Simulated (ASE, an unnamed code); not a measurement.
**Relaxing AlN(10-10)/RbAlF4(110) interface (96 atoms)**

How does AlN(10-10)/RbAlF4(110) interface (96 atoms) relax, and what do bonds, charges and levels look like afterwards?

Main program and level: unnamed code; Kohn-Sham DFT, RPBE, PAW (set soft_2), plane waves.

## (1) Set-up

The cell holds 96 atoms: 32 Al, 24 N, 8 Rb and 32 F. Its edges and angles: a = 6.258 Å, b = 14.739 Å, c = 14.963 Å, α = 90.0°, β = 90.0°, γ = 90.0°. It derives from AlN and RbAlF4. Wurtzite AlN(10-10), 2 repeat layers, 6 surface cells, strained +0.54 and -1.39 %; P4/mbm (COD entry) RbAlF4(110), 2 layers, 2 cells, -0.53 and +1.43 %; outer planes 2.25 Å apart and 3.46 Å at the second interface of the periodic stack; not relaxed, displaced by a Gaussian of 0.02 Å. Regions: AlN, 48 atoms (24 Al and 24 N); RbAlF4, 48 atoms (8 Rb, 8 Al and 32 F).

Limits known from the start: The host structure and its lattice constant were typed by rule, without a check against the phase diagram.

## (2) Single point at the start

A single point comes first, to see the forces before anything moves.

input.yaml reads:

```yaml
crystal:
  lattice:
    - [6.2576, 0.0, 0.0]
    - [0.0, 14.7385, 0.0]
    - [0.0, 0.0, 14.96308]
  atoms:
    - { symbol: Al, position: [0.50003, 0.00177, 0.99976] }
    - { symbol: "N", position: [0.24448, 0.04022, 0.05947] }
    - { symbol: Al, position: [0.25045, 0.16587, 0.05984] }
    - { symbol: "N", position: [0.49413, 0.20624, 0.99729] }
    [... 86 atom lines left out ...]
    - { symbol: F, position: [0.6067, 0.79158, 0.65935] }
    - { symbol: F, position: [0.60761, 0.54223, 0.63206] }
    - { symbol: F, position: [0.3297, 0.66845, 0.64811] }
    - { symbol: F, position: [0.88745, 0.91678, 0.646] }
    - { symbol: F, position: [0.88671, 0.66598, 0.64764] }
    - { symbol: F, position: [0.3329, 0.91637, 0.64765] }
kpoints:
  mp_grid: { grid: [2, 1, 1] }
hamiltonian:
  xc: rpbe
scf:
  occupations: { method: gaussian, width: 0.025 }
output:
  forces: true
  stress: true
  populations: true
  dos:
    method: { smearing: { sigma: 0.15 } }
    de: 0.1
    projected:
      site_lists:
        Al: [Al]
        F: [F]
        "N": ["N"]
        Rb: [Rb]
        AlN: [0, 1, 2, 3, 4, 5, 6, 7, 8, 9, 10, 11, 12, 13, 14, 15, 16, 17, 18, 19, 20, 21, 22, 23, 24, 25, 26, 27, 28, 29, 30, 31, 32, 33, 34, 35, 36, 37, 38, 39, 40, 41, 42, 43, 44, 45, 46, 47]
        RbAlF4: [48, 49, 50, 51, 52, 53, 54, 55, 56, 57, 58, 59, 60, 61, 62, 63, 64, 65, 66, 67, 68, 69, 70, 71, 72, 73, 74, 75, 76, 77, 78, 79, 80, 81, 82, 83, 84, 85, 86, 87, 88, 89, 90, 91, 92, 93, 94, 95]
  eigenvalues: true
```

Run with:

```bash
$ dft run input.yaml --threads 4 --pin off --max-ram 8192MiB --backend cpu --events-out ev --progress --plain --runs-dir out
```

Elapsed: 47 s, on 4 threads of Arm Neoverse V2, shared host; peak memory 4.4 GiB; 3 min of CPU time.

Numbers from this run:

```
free energy                                      : -78770.1309 eV
free energy per atom                             : -820.5222 eV/atom
SCF cycles                                       : 12
pressure                                         : 3.434 GPa
r.m.s. force component                           : 0.96 eV/Å
longest force                                    : 4.161 eV/Å
Fermi energy                                     : 4.914 eV
gap (highest filled to lowest empty level) : 0.4739 eV
spilling of the projection                       : 0.006447
```

The r.m.s. force component of 0.96 eV/Å and the pressure of 3.4 GPa set the starting point.

Length of the force by element:

| element | coordination | atoms | mean length of the force (eV/Å) | spread | least | most |
| --- | --- | --- | --- | --- | --- | --- |
| Al | all | 32 | 2.27 | 0.695 | 0.859 | 4.16 |
| F | all | 32 | 0.973 | 0.519 | 0.181 | 2.22 |
| N | all | 24 | 1.28 | 0.503 | 0.184 | 2.14 |
| Rb | all | 8 | 0.262 | 0.0919 | 0.142 | 0.436 |

## (3) Relaxation

With the cell held, the atoms are moved downhill towards a nearby minimum.

input.yaml, the sections that differ from step 2:

```yaml
output:
  forces: true
relax:
  f_tol: 0.05
  max_steps: 184
# crystal, kpoints, hamiltonian, scf: as in step 2
```

Wall time 13 min (4 threads); peak memory 4.5 GiB.

Step by step (22 of 44):

| step | energy less that of the first step (eV) | largest force component (eV/Å) |
| --- | --- | --- |
| 1 | 0.0000 | 3.9741 |
| 3 | -9.3299 | 1.3431 |
| 5 | -10.6319 | 0.6075 |
| 7 | -11.6498 | 0.5168 |
| 9 | -12.4642 | 0.5510 |
| 11 | -13.0071 | 0.4140 |
| 13 | -13.3434 | 0.3518 |
| 15 | -13.6324 | 0.5967 |
| 17 | -13.8940 | 0.3904 |
| 19 | -14.2878 | 0.4864 |
| 21 | -14.9130 | 0.9326 |
| 24 | -15.6811 | 0.3016 |
| 26 | -15.8328 | 0.1302 |
| 28 | -15.9371 | 0.2479 |
| 30 | -16.1098 | 0.7371 |
| 32 | -16.2188 | 0.5657 |
| 34 | -16.4638 | 0.5349 |
| 36 | -16.6717 | 0.1667 |
| 38 | -16.7251 | 0.1933 |
| 40 | -16.7534 | 0.1043 |
| 42 | -16.7606 | 0.0459 |
| 44 | -16.7686 | 0.0379 |

The atoms that moved most (Å):

| atom | dx | dy | dz | length |
| --- | --- | --- | --- | --- |
| F94 | -0.214 | 0.885 | 2.112 | 2.300 |
| Rb61 | 0.992 | 1.760 | 0.836 | 2.186 |
| F66 | -0.652 | 1.162 | 1.645 | 2.117 |
| Al88 | -0.191 | 1.000 | 1.706 | 1.987 |
| F96 | -0.153 | 1.303 | 1.235 | 1.802 |
| F65 | -1.073 | 1.352 | -0.226 | 1.741 |
| F83 | 0.722 | -1.172 | -1.055 | 1.734 |
| F78 | -0.996 | 1.306 | 0.510 | 1.720 |

The relaxation changed the energy by -175 meV/atom, and atoms moved by 0.95 Å r.m.s., 2.3 Å at most.

## (4) Distances and neighbours after relaxation

Bonds before and after, by the cutoffs listed below:

| pair | bonds before | bonds after | mean before (Å) | mean after (Å) | spread before (Å) | spread after (Å) |
| --- | --- | --- | --- | --- | --- | --- |
| Al-F | 44 | 45 | 1.803 | 1.822 | 0.057 | 0.100 |
| Al-N | 84 | 87 | 1.891 | 1.876 | 0.028 | 0.063 |

Density 3.00 g/cm³, 14.38 Å³ an atom.

g(r), total and by pair (bins of 0.2 Å):

| r (Å) | total | Al-Al | Al-F | Al-N | Al-Rb | F-F | F-N |
| --- | --- | --- | --- | --- | --- | --- | --- |
| 1.60 | 0.13 | 0.00 | 0.57 | 0.00 | 0.00 | 0.00 | 0.00 |
| 1.80 | 3.41 | 0.00 | 5.38 | 13.24 | 0.00 | 0.00 | 0.00 |
| 2.00 | 1.02 | 0.00 | 1.25 | 4.45 | 0.00 | 0.00 | 0.00 |
| 2.20 | 0.03 | 0.00 | 0.12 | 0.00 | 0.00 | 0.00 | 0.00 |
| 2.40 | 0.14 | 0.00 | 0.00 | 0.00 | 0.00 | 1.25 | 0.00 |
| 2.60 | 0.74 | 0.00 | 0.08 | 0.00 | 0.00 | 5.27 | 0.10 |
| 2.80 | 1.13 | 2.42 | 0.13 | 0.09 | 0.00 | 2.76 | 0.91 |
| 3.00 | 2.21 | 5.77 | 0.12 | 1.02 | 0.00 | 1.54 | 1.76 |
| 3.20 | 1.69 | 5.32 | 0.10 | 1.34 | 0.00 | 1.45 | 0.35 |
| 3.40 | 0.53 | 0.38 | 0.75 | 0.62 | 0.36 | 0.75 | 0.19 |
| 3.60 | 1.33 | 0.58 | 0.98 | 3.88 | 1.13 | 1.58 | 0.28 |
| 3.80 | 0.95 | 0.38 | 0.85 | 2.57 | 1.62 | 0.97 | 0.25 |
| 4.00 | 0.57 | 0.41 | 0.61 | 0.31 | 1.61 | 1.00 | 0.18 |
| 4.20 | 0.87 | 0.31 | 1.09 | 1.08 | 1.80 | 0.54 | 0.60 |
| 4.40 | 1.22 | 1.38 | 0.72 | 2.36 | 0.67 | 1.23 | 0.66 |
| 4.60 | 1.04 | 0.56 | 0.86 | 2.49 | 0.93 | 0.91 | 0.41 |
| 4.80 | 1.07 | 0.78 | 0.91 | 2.52 | 0.46 | 0.98 | 0.31 |
| 5.00 | 0.72 | 1.26 | 0.60 | 0.14 | 0.35 | 1.63 | 0.43 |
| 5.20 | 0.93 | 1.23 | 0.49 | 0.11 | 0.63 | 1.44 | 1.50 |
| 5.40 | 1.31 | 2.74 | 0.73 | 0.29 | 0.52 | 1.36 | 1.23 |
| 5.60 | 0.93 | 0.98 | 0.70 | 1.15 | 0.96 | 1.03 | 0.88 |
| 5.80 | 1.35 | 2.23 | 0.81 | 1.79 | 0.58 | 1.05 | 0.87 |
| 6.00 | 0.87 | 0.99 | 0.86 | 0.64 | 0.95 | 1.13 | 0.67 |
| 6.20 | 1.14 | 1.15 | 1.10 | 1.19 | 1.00 | 1.99 | 0.65 |
| 6.40 | 0.86 | 0.42 | 1.10 | 1.63 | 0.94 | 0.63 | 0.51 |
| 6.60 | 0.98 | 0.22 | 1.44 | 2.01 | 0.89 | 0.88 | 0.54 |
| 6.80 | 0.75 | 0.30 | 1.03 | 0.63 | 0.60 | 0.81 | 0.92 |
| 7.00 | 1.06 | 1.09 | 0.88 | 1.07 | 1.41 | 1.00 | 1.24 |

Bonds by pair of elements; cutoffs follow the first minimum of g(r), held within bounds set by covalent radii, and pairs that aren't listed don't count as bonded:

| pair A-B | cutoff (Å) | bonds | mean length (Å) | spread (Å) | shortest (Å) | B about A | A about B |
| --- | --- | --- | --- | --- | --- | --- | --- |
| Al-F | 2.37 | 45 | 1.82 | 0.1 | 1.68 | 1.41 | 1.41 |
| Al-N | 2.43 | 87 | 1.88 | 0.063 | 1.77 | 2.72 | 3.62 |
| F-Rb | 3.24 | 40 | 2.85 | 0.164 | 2.57 | 1.25 | 5 |
| N-Rb | 3.4 | 5 | 3.05 | 0.166 | 2.83 | 0.208 | 0.625 |

The cutoff for F-Rb falls short of the minimum of g(r), so counts run low and odd coordinations can be artefacts.

How many atoms have how many bonded neighbours:

| element | mean | 2 | 3 | 4 | 5 | 6 | 7 | 8 |
| --- | --- | --- | --- | --- | --- | --- | --- | --- |
| Al | 4.12 | 0 | 4 | 22 | 4 | 2 | 0 | 0 |
| F | 2.66 | 13 | 17 | 2 | 0 | 0 | 0 | 0 |
| N | 3.83 | 0 | 5 | 18 | 1 | 0 | 0 | 0 |
| Rb | 5.62 | 0 | 0 | 2 | 2 | 2 | 1 | 1 |

Bond angles (no mean is given where the spread exceeds 20°):

| angle | count | mean (°) | spread (°) |
| --- | --- | --- | --- |
| Al-N-Al | 117 | 109 | 6.8 |
| N-Al-N | 108 | 111 | 5.4 |
| F-Rb-F | 93 | - | - |
| F-Al-F | 70 | - | - |
| Al-F-Rb | 44 | 120 | 17.6 |

Bond length by coordination (bonds to H left out):

| element | coordination | atoms | mean bond length (Å) |
| --- | --- | --- | --- |
| Al | 3 | 4 | 1.81 |
| Al | 4 | 22 | 1.87 |
| Al | 5 | 4 | 1.81 |
| Al | 6 | 2 | 1.89 |
| F | 2 | 13 | 2.04 |
| F | 3 | 17 | 2.40 |
| F | 4 | 2 | 2.59 |
| N | 3 | 5 | 1.81 |
| N | 4 | 18 | 1.94 |
| N | 5 | 1 | 2.40 |
| Rb | 4 | 2 | 2.89 |
| Rb | 5 | 2 | 2.86 |
| Rb | 6 | 2 | 2.90 |
| Rb | 7 | 1 | 2.82 |
| Rb | 8 | 1 | 2.87 |

Rings of the network by King's shortest-path rule, up to 12 atoms, one path for each pair of neighbours; H, halogens, alkali and alkaline-earth atoms are left out, and the last column divides by all other atoms, bonded or not:

| ring size (atoms) | rings | per network atom |
| --- | --- | --- |
| 6 | 59 | 1.05 |

First main peaks of g(r), for some of the pairs, lie near 3.11 Å (Al-Al), 1.79 Å (Al-F), 1.87 Å (Al-N), 2.59 Å (F-F) and 2.94 Å (F-N). The Al-N-Al angle averages 109° with a spread of 7°. All rings counted have 6 atoms.

## (5) Single point at the relaxed geometry

The electronic structure is read at the final geometry, in a run of its own.

input.yaml reads:

```yaml
crystal:
  lattice:
    - [6.2576, 0.0, 0.0]
    - [0.0, 14.7385, 0.0]
    - [0.0, 0.0, 14.96308]
  atoms:
    - { symbol: Al, position: [0.51061, 0.96629, 0.99687] }
    - { symbol: "N", position: [0.2718, 0.01106, 0.0587] }
    - { symbol: Al, position: [0.26681, 0.13825, 0.05802] }
    - { symbol: "N", position: [0.50921, 0.17698, 0.9983] }
    [... 86 atom lines left out ...]
    - { symbol: F, position: [0.55666, 0.87296, 0.72699] }
    - { symbol: F, position: [0.59268, 0.59095, 0.59982] }
    - { symbol: F, position: [0.30331, 0.67837, 0.70448] }
    - { symbol: F, position: [0.85327, 0.97686, 0.78717] }
    - { symbol: F, position: [0.77916, 0.7233, 0.68152] }
    - { symbol: F, position: [0.30838, 0.00477, 0.7302] }
kpoints:
  mp_grid: { grid: [2, 1, 1] }
hamiltonian:
  xc: rpbe
scf:
  occupations: { method: gaussian, width: 0.025 }
output:
  forces: true
  stress: true
  populations: true
  dos:
    method: { smearing: { sigma: 0.08 } }
    de: 0.1
    projected:
      site_lists:
        Al: [Al]
        F: [F]
        "N": ["N"]
        Rb: [Rb]
        AlN: [0, 1, 2, 3, 4, 5, 6, 7, 8, 9, 10, 11, 12, 13, 14, 15, 16, 17, 18, 19, 20, 21, 22, 23, 24, 25, 26, 27, 28, 29, 30, 31, 32, 33, 34, 35, 36, 37, 38, 39, 40, 41, 42, 43, 44, 45, 46, 47]
        RbAlF4: [48, 49, 50, 51, 52, 53, 54, 55, 56, 57, 58, 59, 60, 61, 62, 63, 64, 65, 66, 67, 68, 69, 70, 71, 72, 73, 74, 75, 76, 77, 78, 79, 80, 81, 82, 83, 84, 85, 86, 87, 88, 89, 90, 91, 92, 93, 94, 95]
  eigenvalues: true
  write_density: true
  write_potential: true
  volumetric_format: npy
  elf: true
```

Run time: 44 s. Hardware: 4 threads; peak memory 4.4 GiB.

Numbers from this run:

- free energy: -78786.8996 eV
- free energy per atom: -820.6969 eV/atom
- SCF cycles: 10
- pressure: 5.251 GPa
- r.m.s. force component: 0.00978 eV/Å
- longest force: 0.04069 eV/Å
- Fermi energy: 6.18 eV
- gap (highest filled to lowest empty level): 2.311 eV
- spilling of the projection: 0.00652

Löwdin charges by element (they lack the spilled electrons, 0.035 e an atom on average):

| element | coordination | atoms | mean charge (e) | spread | least | most |
| --- | --- | --- | --- | --- | --- | --- |
| Al | all | 32 | 1.22 | 0.168 | 1.04 | 1.56 |
| F | all | 32 | -0.543 | 0.0532 | -0.613 | -0.443 |
| N | all | 24 | -1.07 | 0.0157 | -1.10 | -1.05 |
| Rb | all | 8 | 0.929 | 0.0042 | 0.924 | 0.937 |

By region:

| region | atoms | mean length of the force (eV/Å) |
| --- | --- | --- |
| AlN | 48 | 0.012 |
| RbAlF4 | 48 | 0.017 |

Density of states as counts of states in windows of 1 eV (from the Fermi level), total and the larger projections:

| from (eV) | to (eV) | total | RbAlF4 | AlN | F p | N p | Al p | Al s |
| --- | --- | --- | --- | --- | --- | --- | --- | --- |
| -10 | -9 | 14.4 | 13.6 | 0.7 | 11.9 | 0.2 | 0.8 | 1.0 |
| -9 | -8 | 15.7 | 14.5 | 1.1 | 13.4 | 0.4 | 0.9 | 0.5 |
| -8 | -7 | 42.3 | 36.7 | 5.2 | 34.3 | 3.1 | 2.4 | 1.2 |
| -7 | -6 | 69.3 | 48.0 | 20.8 | 46.2 | 13.5 | 4.3 | 3.1 |
| -6 | -5 | 76.4 | 55.8 | 20.1 | 54.7 | 13.8 | 3.8 | 2.1 |
| -5 | -4 | 37.5 | 16.1 | 21.0 | 15.7 | 16.3 | 3.3 | 1.2 |
| -4 | -3 | 29.5 | 1.3 | 27.8 | 1.1 | 23.1 | 3.6 | 0.9 |
| -3 | -2 | 31.6 | 0.5 | 30.5 | 0.4 | 27.2 | 2.8 | 0.4 |
| -2 | -1 | 15.3 | 0.3 | 14.7 | 0.2 | 13.3 | 1.1 | 0.1 |
| -1 | 1 | 0.0 | 0.0 | 0.0 | 0.0 | 0.0 | 0.0 | 0.0 |
| 1 | 2 | 3.1 | 0.7 | 2.1 | 0.0 | 0.4 | 1.0 | 0.5 |
| 2 | 3 | 8.4 | 2.5 | 5.2 | 0.2 | 0.9 | 3.3 | 1.3 |
| 3 | 4 | 18.3 | 6.8 | 8.9 | 0.6 | 1.4 | 6.2 | 2.9 |
| 4 | 5 | 30.5 | 7.4 | 15.2 | 0.8 | 2.3 | 11.6 | 3.0 |

The curve was stored every 0.100 eV, coarse against its broadening of 0.08 eV, so these counts are rough.

Between -26 and -10 eV lie 147 more states.

The stored curve holds about 479 of the 512 electrons; the rest, give or take the few that broadening carries across the Fermi level, lie in deeper levels below its range.

The levels nearest the highest filled one (over half full), pooled over k-points and spins:

| level less the highest filled one (eV) | occupation |
| --- | --- |
| -0.272 | 2 |
| -0.231 | 2 |
| -0.209 | 2 |
| -0.0716 | 2 |
| -0.0432 | 2 |
| 0 | 2 |
| 2.31 | 0 |
| 3.02 | 0 |
| 3.02 | 0 |
| 3.27 | 0 |
| 3.29 | 0 |
| 3.47 | 0 |

Planar average of the electrostatic potential energy along the normal, with the Fermi level as zero, after a running mean with a triangular window 4 Å wide at its base:

| height (Å) | potential energy (eV) |
| --- | --- |
| 0.0 | -4.96 |
| 0.4 | -5.65 |
| 0.8 | -5.90 |
| 1.2 | -5.76 |
| 1.7 | -5.58 |
| 2.1 | -5.71 |
| 2.5 | -5.97 |
| 2.9 | -6.01 |
| 3.3 | -5.75 |
| 3.9 | -4.79 |
| 4.3 | -3.81 |
| 4.7 | -3.09 |
| 5.1 | -2.73 |
| 5.5 | -2.64 |
| 6.0 | -2.79 |
| 6.4 | -3.02 |
| 6.8 | -3.19 |
| 7.2 | -3.39 |
| 7.6 | -3.58 |
| 8.0 | -3.67 |
| 8.5 | -3.67 |
| 8.9 | -3.51 |
| 9.3 | -3.14 |
| 9.7 | -2.77 |
| 10.1 | -2.64 |
| 10.5 | -2.81 |
| 10.9 | -3.15 |
| 11.5 | -3.64 |
| 11.9 | -3.73 |
| 12.3 | -3.31 |
| 12.7 | -2.57 |
| 13.2 | -1.98 |
| 13.6 | -1.83 |
| 14.0 | -2.32 |
| 14.4 | -3.42 |
| 14.8 | -4.63 |

Mean Löwdin charges: Al +1.22, F -0.54, N -1.07, Rb +0.93 e (they miss 0.65 % of the electrons, so they add up to more than the cell's charge). The largest share in the top eV of filled states is N p (89 % of the projected weight), and in the lowest eV of empty states Al p (37 % of the projected weight).

## (6) Results

```json
{
 "energy change in the relaxation": "-174.7 meV/atom",
 "r.m.s. displacement": "0.947 Å",
 "largest displacement": "2.3 Å",
 "free energy per atom": "-820.6969 eV/atom",
 "density": "2.998 g/cm³",
 "pressure": "5.251 GPa",
 "r.m.s. force component": "0.00978 eV/Å",
 "gap (highest filled to lowest empty level)": "2.311 eV",
 "wall time of the 3 DFT runs": "14 min"
}
```

In words: Relaxation lowers the energy by 175 meV/atom and moves atoms by 0.95 Å r.m.s.; the r.m.s. force component goes from 0.96 to 0.0098 eV/Å, the pressure goes from 3.4 to 5.3 GPa, and the gap from 0.474 to 2.31 eV. From the first step to the last the energy fell by 16.769 eV, and the largest move was 2.30 Å (F94). The Al-F bonds go from 1.803 Å (spread 0.057) to 1.822 Å (spread 0.100), and their number from 44 to 45. The highest filled and lowest empty levels differ by 2.31 eV on the run's k-points; the mesh holds the band edges only if they fold onto it, so the gap at this level can be narrower or closed, while semilocal functionals tend to narrow gaps against experiment.

What to keep in mind: The stress is far from hydrostatic: its diagonal is 6.0, 7.0, 2.8 GPa, compression counted positive. The pressure of 5.3 GPa says that the cell would expand at this level of theory.

[Logs are printed without paths, hosts, clocks, repeated set-up lines and the standing remarks that a program may print on its own settings, such as how far it seeks lower states.]

[Hosts, paths, dates, database ids (printed as entryN), source tags and the programs' standing remarks are cut or masked in the printed files.]
